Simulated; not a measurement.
Related calculations, starting from SnC (honeycomb monolayer).

The cell holds 2 atoms: 1 Sn and 1 C. Its edges and angles: a = 3.594 Å, b = 3.594 Å, c = 23.200 Å, α = 90.0°, β = 90.0°, γ = 120.0°. Vacuum lies along c.

```xyz
2
Lattice="3.5943 0.0000 0.0000 -1.7972 3.1128 0.0000 0.0000 0.0000 23.2000" Properties=species:S:1:pos:R:3
Sn    0.0000    2.0752   11.5980
C     1.7972    1.0376   11.6020
```

The structure was relaxed with PBE. The runs that relaxed it are not among those shown.

G0W0 on PBE, 6×6×1 mesh, PAW set soft_1 files, bands and screening cutoff raised together. Program: an electronic-structure code.

```tsv
run	1000 / bands	G0W0 gap (eV)
933 bands, 135 eV	1.072	1.949
242 bands, 54 eV	4.132	1.927
91 bands, 27 eV	10.99	1.743
```

Q: Fit the values against 1000 / bands by a straight line and predict the withheld run, 512 bands, 90 eV (1000 / bands = 1.953). How good is the prediction?

Least squares: the means are x = 5.398 and y = 1.873 eV; Σ(x − x̄)(y − ȳ) = -1.122 and Σ(x − x̄)² = 51.58, so the slope is -0.02176.

G0W0: 1.991 −0.0218 x eV, with an r.m.s. residual of 0.019 eV. It predicts 1.948 eV; the run gave 1.962 eV, a miss of +0.014 eV, 6 % of the range of the series. The prediction is good.

With all rows in place the slope between neighbours lies between -0.02684 and +0.01534, so the series is no line and its intercept is not to be trusted.

Limits: not at the basis limit; coarse mesh for a sheet; no spin-orbit coupling.

Measured cost of this study's runs, whether or not they are used above (G0W0, PBE, SnC, 2 atoms, k-mesh 6×6×1, cutoff 420 eV, contour deformation), all on 4 threads of Arm Neoverse V1, shared host:

| empty bands | screening cutoff | wall time |
| --- | --- | --- |
| 503 | 90 eV | 3.5 min |
| 233 | 54 eV | 47 s |
| 82 | 27 eV | 11 s |
| 924 | 135 eV | 15 min |

[Paths, hosts, dates, memory and timing lines, banners, echoed tables and standing remarks are left out of the program output.]

[Logs are printed without paths, hosts, clocks, repeated set-up lines and the standing remarks that a program may print on its own settings, such as how far it seeks lower states.]

[Runs of the session that timed out or met a known fault of the program may be left out.]

[Cells called generated may have been cut or substituted from an entry of the Crystallography Open Database or the Materials Project.]

[Hosts, paths, dates, database ids (printed as entryN), source tags and the programs' standing remarks are cut or masked in the printed files.]
